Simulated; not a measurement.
## Decaying states in the gap of NaYSeO

Wanted: the relaxed cell of NaYSeO, its band edges and its decay constants. It is built by putting O for part of the Se in the NaYSe2 structure of space group R-3m, with the volume rescaled by atomic radii. The parent structure comes from the Materials Project.

Main program and level: unnamed code; PBEsol DFT, plane waves, PAW files, in the first sound run; inputs show where later runs differ.

Most raw output is cut from this account.

The structure was built from a prototype and need not be the compound's stable phase.

**1. Starting point**

The structure is trigonal, space group R3m (No. 160). Conventional cell: a = 3.944 Å, b = 3.944 Å, c = 19.862 Å, α = 90.00°, β = 90.00°, γ = 120.00°. Na has 3 Se at 2.89 Å and 3 O at 2.89 Å nearest. Nearest to Y lie 3 Se at 2.75 Å and 3 O at 2.75 Å. Nearest to Se lie 3 Y at 2.75 Å and 3 Na at 2.89 Å. Nearest to O lie 3 Y at 2.75 Å and 3 Na at 2.89 Å. It derives from NaYSe2. O for part of the Se in the NaYSe2 structure of space group R-3m. Farther neighbours and most contacts between anions are not listed.

Coordinates:

```cif
data_structure
_symmetry_space_group_name_H-M 'R3m:H'
_symmetry_Int_Tables_number 160
_cell_length_a 3.9441
_cell_length_b 3.9441
_cell_length_c 19.8619
_cell_angle_alpha 90.000
_cell_angle_beta 90.000
_cell_angle_gamma 120.000
_cell_volume 267.57
loop_
_atom_site_label
_atom_site_type_symbol
_atom_site_symmetry_multiplicity
_atom_site_Wyckoff_symbol
_atom_site_fract_x
_atom_site_fract_y
_atom_site_fract_z
_atom_site_occupancy
Na1 Na 3 a 0.00000 0.00000 0.00000 1
Y1 Y 3 a 0.33333 0.66667 0.16667 1
Se1 Se 3 a 0.00000 0.00000 0.24404 1
O1 O 3 a 0.66667 0.33333 0.08929 1
```

**2. Relaxing the new crystal**

The substituted atoms don't fit the parent's cell, so cell and atoms relax together. A small smearing keeps the run stable in case the gap closes on the way.

Contents of input.yaml:

```yaml
crystal:
  lattice:
    - [1.9720412179, 1.138558528, 6.6206243796]
    - [-1.9720412179, 1.138558528, 6.6206243796]
    - [0.0, -2.277117056, 6.6206243796]
  atoms:
    - { symbol: Na, position: [0.0, 0.0, 0.0] }
    - { symbol: "Y", position: [0.5, 0.5, 0.5] }
    - { symbol: Se, position: [0.75596038, 0.75596038, 0.75596038] }
    - { symbol: O, position: [0.24403962, 0.24403962, 0.24403962] }
kpoints:
  mp_grid: { grid: [6, 6, 6] }
scf:
  occupations: { method: gaussian, width: 0.03 }
hamiltonian:
  xc: pbesol
output:
  forces: true
  stress: true
relax:
  f_tol: 0.02
  max_steps: 60
  cell: {}
```

The run is started by

```sh
> dft run input.yaml --threads 2 --pin off --max-ram 4096MiB --backend cpu --events-out ev --progress --plain --runs-dir out
```

Wall time 23 s (2 threads of Intel Xeon Platinum 8488C (Sapphire Rapids), shared host); peak memory 0.5 GiB; 45 s of CPU time.

The steps of the relaxation:

| step | energy less that of the first step (eV) | largest force component (eV/Å) | pressure (GPa) | volume (Å³) |
| --- | --- | --- | --- | --- |
| 1 | 0.0000 | 3.8007 | -6.80 | 89.19 |
| 2 | -0.9710 | 1.7219 | -7.66 | 86.28 |
| 3 | -1.4676 | 0.9942 | -2.49 | 79.26 |
| 4 | -1.5302 | 0.0782 | -0.82 | 76.89 |
| 5 | -1.5350 | 0.0746 | 0.21 | 75.37 |
| 6 | -1.5351 | 0.0165 | 0.04 | 75.73 |
| 7 | -1.5352 | 0.0013 | 0.00 | 75.79 |
| 8* | -1.5291 | 0.0015 | -0.15 | 75.79 |
| 9 | -1.5294 | 0.0122 | -0.06 | 75.56 |
| 10 | -1.5294 | 0.0006 | -0.01 | 75.57 |
| 11* | -1.5291 | 0.0005 | -0.01 | 75.57 |

Relaxation steps marked * repeat the geometry before them on a plane-wave basis chosen anew for their cell, so energy and pressure can jump there.

The run keeps the 6 symmetry operations that it works with, so distortions that break them were not tested.

| conventional cell, symmetrised | before | after | change |
| --- | --- | --- | --- |
| a (Å) | 3.944 | 3.706 | -6.0 % |
| b (Å) | 3.944 | 3.706 | -6.0 % |
| c (Å) | 19.862 | 19.061 | -4.0 % |
| volume (Å³/atom) | 22.30 | 18.89 | -15.3 % |

The atoms that moved most (Å, as changes of fractional coordinates times the final cell):

| atom | dx | dy | dz | length |
| --- | --- | --- | --- | --- |
| Y2 | 0.000 | 0.000 | 0.333 | 0.333 |
| O4 | 0.000 | 0.000 | -0.230 | 0.230 |
| Na1 | 0.000 | 0.000 | -0.098 | 0.098 |

The relaxed structure:

```xyz
4
Lattice="1.8529 1.0698 6.3536 -1.8529 1.0698 6.3536 0.0000 -2.1396 6.3536" Properties=species:S:1:pos:R:3 pbc="T T T"
Na    0.0000    0.0000   -0.0977
Y     0.0000    0.0000    9.8632
Se    0.0000    0.0000   14.4045
O     0.0000    0.0000    4.4212
```

Numbers from this step:

```yaml
free_energy: -11262.0136 eV
fermi_energy: 9.092 eV
pressure: -0.01119 GPa
```

The largest force component on a free atom ends at 5.4e-4 eV/Å.

**3. The bulk crystal and its band edges**

The energy window and the wavevectors of the next steps follow from the band edges, so these are searched first, off the mesh as well.

Contents of input.yaml:

```yaml
crystal:
  lattice:
    - [1.8529432694, 1.0697972954, 6.3535779936]
    - [-1.8529432694, 1.0697972954, 6.3535779936]
    - [0.0, -2.1395945908, 6.3535779936]
  atoms:
    - { symbol: Na, position: [-0.0051283298, -0.0051283298, -0.0051283298] }
    - { symbol: "Y", position: [0.5174622405, 0.5174622405, 0.5174622405] }
    - { symbol: Se, position: [0.7557136773, 0.7557136773, 0.7557136773] }
    - { symbol: O, position: [0.2319524119, 0.2319524119, 0.2319524119] }
kpoints:
  mp_grid: { grid: [8, 8, 8] }
  band_path: { path: [VBM, CBM], npoints: 30 }
scf:
  occupations: { method: fixed }
hamiltonian:
  xc: pbesol
output:
  eigenvalues: true
  write_potential: true
  write_density: true
  volumetric_format: npy
```

Run time: 7.3 s. Hardware: 2 threads; peak memory 0.49 GiB.

Numbers from this step:

```
free energy         : -11262.0169 eV
Fermi energy        : 8.358 eV
gap on the k-mesh   : 1.463 eV
gap on path         : 1.463 eV, by band count; negative where bands overlap
direct gap on path  : 1.463 eV
edge places on path : 0, 0 1/A along the path
```

Levels at VBM (eV): -4.57, -3.85, -3.85, -1.83, 0.00, 0.00, 1.46, 3.31, 3.31, 3.43, 6.14.

The searched edges give 1.46 eV, as on the mesh.

**4. Complex bands**

This step: PBEsol DFT, plane waves, PAW files; complex bands by layer matching along the plane's normal.

The same crystal is laid in a cell whose first two vectors span the (001) plane (indices of the standard conventional cell, whose axes can be ordered otherwise than in the bulk input). At fixed energy and wavevector in the plane the solver finds all kz, real and complex. A few wavevectors are listed, (0, 0) and (0.5, 0) in units of the plane's reciprocal vectors; the slowest state needn't be among them.

Contents of input.yaml:

```yaml
crystal:
  lattice:
    - [3.705886539, 0.0, 0.0]
    - [1.852943269, 3.209391886, 0.0]
    - [1.852943269, -1.069797295, 6.353577994]
  atoms:
    - { symbol: Na, position: [0.9897433404, 0.0051283298, 0.0153849894] }
    - { symbol: "Y", position: [0.034924481, 0.4825377595, 0.4476132785] }
    - { symbol: Se, position: [0.5114273546, 0.2442863227, 0.7328589681] }
    - { symbol: O, position: [0.4639048238, 0.7680475881, 0.3041427643] }
kpoints:
  mp_grid: { grid: [8, 8, 8] }
scf:
  occupations: { method: fixed }
hamiltonian:
  xc: pbesol
output:
  eigenvalues: true
  transmission:
    leads: [[0, 0]]
    kpoints: [[0.0, 0.0], [0.5, 0.0]]
    e_range: [-1.0, 2.46]
    de: 0.07
```

Wall time 12 s (2 threads); peak memory 0.48 GiB; 18 s of CPU time.

Numbers from this step:

```yaml
level_to_which_the_leads_are_filled: 0.7316 eV from the Fermi level
decay_constant_at_the_filling_level_zone_centre: 0.1902 Å⁻¹
decay_constant_at_the_filling_level_slowest_listed_point: 0.1902 Å⁻¹
```

K parallel (0, 0); values up to 1.5 1/Å, a degenerate pair printed once or twice; energies at which all values exceed this have no row. Im kz of the slowest decaying states against energy, zero at the highest filled level on the SCF mesh:

| energy (eV) | decay 1 (Å⁻¹) | decay 2 (Å⁻¹) | decay 3 (Å⁻¹) | decay 4 (Å⁻¹) |
| --- | --- | --- | --- | --- |
| -1.00 | 0.209 | 0.756 | 0.986 | 1.25 |
| -0.86 | 0.218 | 0.731 | 0.974 | 1.24 |
| -0.72 | 0.225 | 0.702 | 0.963 | 1.23 |
| -0.58 | 0.230 | 0.665 | 0.950 | 1.23 |
| -0.44 | 0.233 | 0.618 | 0.938 | 1.22 |
| -0.30 | 0.234 | 0.552 | 0.925 | 1.21 |
| -0.16 | 0.234 | 0.44 | 0.912 | 1.20 |
| -0.02 | 0.232 | 0.898 | 1.19 | 1.29 |
| 0.12 | 0.229 | 0.427 | 0.884 | 1.18 |
| 0.26 | 0.224 | 0.533 | 0.870 | 1.18 |
| 0.40 | 0.217 | 0.591 | 0.855 | 1.17 |
| 0.54 | 0.208 | 0.630 | 0.839 | 1.16 |
| 0.68 | 0.197 | 0.658 | 0.823 | 1.15 |
| 0.75 | 0.190 | 0.670 | 0.815 | 1.15 |
| 0.89 | 0.175 | 0.688 | 0.798 | 1.14 |
| 1.03 | 0.156 | 0.701 | 0.780 | 1.13 |
| 1.17 | 0.132 | 0.711 | 0.761 | 1.12 |
| 1.31 | 0.0975 | 0.717 | 0.742 | 1.10 |
| 1.45 | 0.0291 | 0.721 | 0.722 | 1.08 |
| 1.59 | 0.700 | 0.723 | 1.06 | 1.09 |
| 1.73 | 0.677 | 0.722 | 1.05 | 1.09 |
| 1.87 | 0.653 | 0.718 | 1.03 | 1.08 |
| 2.01 | 0.627 | 0.712 | 1.01 | 1.07 |
| 2.15 | 0.599 | 0.704 | 0.985 | 1.06 |
| 2.29 | 0.568 | 0.693 | 0.964 | 1.05 |
| 2.43 | 0.533 | 0.679 | 0.942 | 1.04 |

K parallel (0.5, 0); values up to 1.5 1/Å, a degenerate pair printed once or twice; energies at which all values exceed this have no row. The Im kz of the slowest decaying states by energy, zero at the highest filled level on the SCF mesh:

| energy (eV) | decay 1 (Å⁻¹) | decay 2 (Å⁻¹) | decay 3 (Å⁻¹) | decay 4 (Å⁻¹) |
| --- | --- | --- | --- | --- |
| -1.00 | 0.0164 | 0.457 | 0.915 | - |
| -0.86 | 0.466 | 0.560 | 0.911 | - |
| -0.72 | 0.473 | 0.684 | 0.907 | - |
| -0.58 | 0.478 | 0.761 | 0.903 | - |
| -0.44 | 0.482 | 0.820 | 0.899 | - |
| -0.30 | 0.484 | 0.870 | 0.895 | - |
| -0.16 | 0.485 | 0.892 | 0.915 | 1.49 |
| -0.02 | 0.485 | 0.888 | 0.958 | 1.48 |
| 0.12 | 0.484 | 0.885 | 1.00 | 1.47 |
| 0.26 | 0.482 | 0.882 | 1.05 | 1.45 |
| 0.40 | 0.478 | 0.879 | 1.11 | 1.44 |
| 0.54 | 0.474 | 0.877 | 1.19 | 1.41 |
| 0.68 | 0.468 | 0.875 | 1.31 | 1.41 |
| 0.75 | 0.465 | 0.874 | 1.31 | 1.40 |
| 0.89 | 0.457 | 0.874 | 1.32 | 1.38 |
| 1.03 | 0.449 | 0.874 | 1.34 | 1.36 |
| 1.17 | 0.438 | 0.876 | 1.23 | 1.34 |
| 1.31 | 0.397 | 0.453 | 0.881 | 1.15 |
| 1.45 | 0.348 | 0.473 | 0.889 | 1.10 |
| 1.59 | 0.300 | 0.483 | 0.903 | 1.06 |
| 1.73 | 0.243 | 0.490 | 0.929 | 1.03 |
| 1.87 | 0.163 | 0.495 | 0.986 | 1.00 |
| 2.01 | 0.499 | 0.976 | 1.06 | 1.30 |
| 2.15 | 0.502 | 0.953 | 1.06 | 1.24 |
| 2.29 | 0.505 | 0.931 | 1.06 | 1.12 |
| 2.43 | 0.0826 | 0.507 | 0.843 | 0.910 |

At the listed wavevectors the last open channel is at -0.02 eV and the next at +1.52 eV on the grid. At +0.75 eV, the grid energy nearest the filling level (the middle of the gap on the SCF mesh), the slowest state at the listed wavevectors decays with κ = 0.190 Å⁻¹, its amplitude falling by e over 5.3 Å. Through 1 nm of this crystal that state's transmission falls by exp(−2 × 0.190 Å⁻¹ × 10 Å) = 0.022.

**5. Decay over the two-dimensional zone**

The listed points could miss the slowest state, so one energy near mid-gap is solved on a mesh of 12×12.

input.yaml, as its differences from that of step 4:

```diff
@@ -18,6 +18,2 @@
   eigenvalues: true
-  transmission:
-    leads: [[0, 0]]
-    kpoints: [[0.0, 0.0], [0.5, 0.0]]
-    e_range: [-1.0, 2.46]
-    de: 0.07
+  transmission: { leads: [[0, 0]], kmesh: [12, 12], e_range: [0.73, 0.74], de: 0.05 }
```

Wall time 6.3 s (2 threads); peak memory 0.49 GiB.

This step gave:

- least decay constant on the mesh: 0.1922 Å⁻¹

Slowest decay constant (1/Å; 0 where a channel is open) over k1 and k2. At 0.7300 eV from the Fermi level.

Values, 12 rows by 12 columns:
```
0.451 0.526 0.546 0.546 0.526 0.451 0.413 0.411 0.439 0.439 0.411 0.413
0.470 0.546 0.605 0.546 0.470 0.411 0.393 0.404 0.434 0.404 0.393 0.411
0.511 0.546 0.546 0.511 0.439 0.404 0.400 0.418 0.418 0.400 0.404 0.439
0.470 0.526 0.470 0.439 0.434 0.418 0.380 0.334 0.380 0.418 0.434 0.439
0.451 0.451 0.411 0.404 0.418 0.334 0.241 0.241 0.334 0.418 0.404 0.411
0.466 0.413 0.393 0.400 0.380 0.241 0.192 0.241 0.380 0.400 0.393 0.413
0.451 0.411 0.404 0.418 0.334 0.241 0.241 0.334 0.418 0.404 0.411 0.451
0.470 0.439 0.434 0.418 0.380 0.334 0.380 0.418 0.434 0.439 0.470 0.526
0.511 0.439 0.404 0.400 0.418 0.418 0.400 0.404 0.439 0.511 0.546 0.546
0.470 0.411 0.393 0.404 0.434 0.404 0.393 0.411 0.470 0.546 0.605 0.546
0.451 0.413 0.411 0.439 0.439 0.411 0.413 0.451 0.526 0.546 0.546 0.526
0.466 0.451 0.470 0.511 0.470 0.451 0.466 0.451 0.470 0.511 0.470 0.451
```
Columns: k1 (b1) from -0.5 to 0.417; rows upwards: k2 (b2) from -0.5 to 0.417.

The least value on the mesh is 0.192 Å⁻¹ at +0.73 eV. At that energy the listed points give about 0.192 Å⁻¹ by interpolation, so the mesh holds no clearly slower state.

**6. Band edges at another level, cutoff 500 eV**

This step: r2SCAN DFT, plane waves, PAW files.

The edges again with r2SCAN, at the same atoms. Against that run the cutoff is 500 eV against 420.

Contents of input.yaml:

```yaml
crystal:
  lattice:
    - [1.8529432694, 1.0697972954, 6.3535779936]
    - [-1.8529432694, 1.0697972954, 6.3535779936]
    - [0.0, -2.1395945908, 6.3535779936]
  atoms:
    - { symbol: Na, position: [-0.0051283298, -0.0051283298, -0.0051283298] }
    - { symbol: "Y", position: [0.5174622405, 0.5174622405, 0.5174622405] }
    - { symbol: Se, position: [0.7557136773, 0.7557136773, 0.7557136773] }
    - { symbol: O, position: [0.2319524119, 0.2319524119, 0.2319524119] }
kpoints:
  mp_grid: { grid: [8, 8, 8] }
  band_path: { path: [VBM, CBM], npoints: 30 }
scf:
  occupations: { method: fixed }
hamiltonian:
  xc: r2scan
output:
  eigenvalues: true
```

Elapsed: 15 s, on 2 threads; peak memory 0.6 GiB; 30 s of CPU time.

This step gave:

```
free energy        : -11401.8788 eV
Fermi energy       : 8.244 eV
gap on the k-mesh  : 2.106 eV
gap on path        : 2.106 eV, by band count; negative where bands overlap
direct gap on path : 2.106 eV
```

Levels at VBM (eV): -4.60, -3.96, -3.96, -1.89, 0.00, 0.00, 2.11, 3.80, 3.80, 3.96, 6.64.

The searched edges give 2.11 eV, as on the mesh.

For the gap on the k-mesh, step 3 gave 1.46 eV; this run, with r2SCAN and cutoff 500 eV, gives 2.11 eV.

**7. Complex bands at another level, cutoff 500 eV**

This step: r2SCAN DFT, plane waves, PAW files; complex bands by layer matching along the plane's normal.

The complex bands at that level, over its own gap, at (0, 0) and (0.5, 0).

Contents of input.yaml:

```yaml
crystal:
  lattice:
    - [3.705886539, 0.0, 0.0]
    - [1.852943269, 3.209391886, 0.0]
    - [1.852943269, -1.069797295, 6.353577994]
  atoms:
    - { symbol: Na, position: [0.9897433404, 0.0051283298, 0.0153849894] }
    - { symbol: "Y", position: [0.034924481, 0.4825377595, 0.4476132785] }
    - { symbol: Se, position: [0.5114273546, 0.2442863227, 0.7328589681] }
    - { symbol: O, position: [0.4639048238, 0.7680475881, 0.3041427643] }
kpoints:
  mp_grid: { grid: [8, 8, 8] }
scf:
  occupations: { method: fixed }
hamiltonian:
  xc: r2scan
output:
  eigenvalues: true
  transmission:
    leads: [[0, 0]]
    kpoints: [[0.0, 0.0], [0.5, 0.0]]
    e_range: [-1.0, 3.11]
    de: 0.08
```

It took 15 s on 2 threads; peak memory 0.64 GiB.

This step gave:

```
level to which the leads are filled                       : 1.053 eV from the Fermi level
decay constant at the filling level, zone centre          : 0.2332 Å⁻¹
decay constant at the filling level, slowest listed point : 0.2332 Å⁻¹
```

K parallel (0, 0); values up to 1.5 1/Å, a degenerate pair printed once or twice; energies at which all values exceed this have no row. The Im kz of the slowest decaying states by energy, zero at the highest filled level on the SCF mesh:

| energy (eV) | decay 1 (Å⁻¹) | decay 2 (Å⁻¹) | decay 3 (Å⁻¹) | decay 4 (Å⁻¹) |
| --- | --- | --- | --- | --- |
| -1.00 | 0.233 | 0.755 | 1.03 | 1.29 |
| -0.76 | 0.250 | 0.711 | 1.01 | 1.28 |
| -0.60 | 0.258 | 0.671 | 0.997 | 1.27 |
| -0.36 | 0.266 | 0.584 | 0.978 | 1.26 |
| -0.20 | 0.269 | 0.482 | 0.964 | 1.25 |
| -0.04 | 0.118 | 0.270 | 0.950 | 1.24 |
| 0.04 | 0.270 | 0.292 | 0.943 | 1.23 |
| 0.20 | 0.269 | 0.500 | 0.928 | 1.22 |
| 0.44 | 0.265 | 0.610 | 0.905 | 1.21 |
| 0.60 | 0.260 | 0.651 | 0.889 | 1.20 |
| 0.84 | 0.249 | 0.692 | 0.865 | 1.19 |
| 1.08 | 0.233 | 0.718 | 0.838 | 1.17 |
| 1.24 | 0.220 | 0.730 | 0.820 | 1.16 |
| 1.48 | 0.194 | 0.742 | 0.790 | 1.15 |
| 1.64 | 0.172 | 0.746 | 0.770 | 1.13 |
| 1.88 | 0.124 | 0.737 | 0.748 | 1.09 |
| 2.04 | 0.0686 | 0.713 | 0.746 | 1.07 |
| 2.28 | 0.674 | 0.739 | 1.04 | 1.10 |
| 2.44 | 0.646 | 0.731 | 1.02 | 1.09 |
| 2.68 | 0.599 | 0.714 | 0.983 | 1.08 |
| 2.84 | 0.562 | 0.699 | 0.959 | 1.07 |
| 3.08 | 0.497 | 0.667 | 0.920 | 1.05 |

(Part 1 of 2 ends here.)

[Logs are printed without paths, hosts, clocks, repeated set-up lines and the standing remarks that a program may print on its own settings, such as how far it seeks lower states.]

[Hosts, paths, dates, database ids (printed as entryN), source tags and the programs' standing remarks are cut or masked in the printed files.]
